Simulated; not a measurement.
# Calculated records

### (SrO)1(KF)3 [001] superlattice, started as rocksalt type: from the cell to its phonons

It takes space group P4/mmm (No. 123, tetragonal). The conventional cell has a = 3.734 Å, b = 3.734 Å, c = 10.883 Å, α = 90.00°, β = 90.00°, γ = 90.00°. Nearest to F lie 1 Sr at 2.61 Å and 5 K at 2.64 to 2.83 Å. F has 6 K at 2.64 to 2.75 Å nearest. K has 5 F at 2.64 to 2.75 Å and 1 O at 2.69 Å nearest. Nearest to K lie 6 F at 2.64 to 2.83 Å. Nearest to O lie 4 Sr at 2.64 Å and 2 K at 2.69 Å. Nearest to Sr lie 2 F at 2.61 Å and 4 O at 2.64 Å. Farther neighbours and most contacts between anions are not listed.

```xyz
8
Lattice="2.6402 2.6402 0.0000 -2.6402 2.6402 0.0000 0.0000 0.0000 10.8835" Properties=species:S:1:pos:R:3 pbc="T T T"
F     0.0000    0.0000    2.6085
F     0.0000    2.6402    5.4417
F     0.0000    0.0000    8.2750
K     0.0000    2.6402    2.6916
K     0.0000    0.0000    5.4417
K     0.0000    2.6402    8.1919
O     0.0000    2.6402    0.0000
Sr    0.0000    0.0000    0.0000
```

- method: DFT PBE, scalar-relativistic, plane waves, PAW
- program: unnamed code
- settings of one run: cutoff 420 eV, 8×8×2 k-mesh, fixed occupations
- cost: 3 runs, 2.2 min in all on 8 threads of Intel Xeon Platinum 8559C (Emerald Rapids), shared host (the runs of this entry)
- notes: The structure was built from a prototype and need not be the compound’s stable phase. The starting cell was built on a prototype and not taken from a measurement, so the phase need not exist. With the macroscopic field of the longitudinal modes the top of the zone-centre spectrum lies at 368 cm⁻¹, against 330 cm⁻¹ without it. These are harmonic frequencies at zero temperature: anharmonic shifts, linewidths and thermal expansion are left out.
- space group after relaxation (within 0.01 Å): P4/mmm
- volume per atom: 19.0 Å³
- gap on the k-mesh: 2.79 eV
- highest optical mode at the zone centre (no LO-TO term): 330 cm⁻¹
- top of the zone-centre spectrum with the field: 368 cm⁻¹
- lowest optical zone-centre mode: 61.7 cm⁻¹
- mean high-frequency dielectric constant: 2.42
- mean static dielectric constant: 13.8
- largest Born charge (third of the trace): 2.26 e
- imaginary modes at Γ (the only wavevector solved): none

The structure is stable against zone-centre distortions, since no mode there is imaginary; other wavevectors were not solved, so zone-boundary instabilities are untested. Without the field, the optical modes at Γ span 62 to 330 cm⁻¹.

[Logs are printed without paths, hosts, clocks, repeated set-up lines and the standing remarks that a program may print on its own settings, such as how far it seeks lower states.]

[Hosts, paths, dates, database ids (printed as entryN), source tags and the programs' standing remarks are cut or masked in the printed files.]
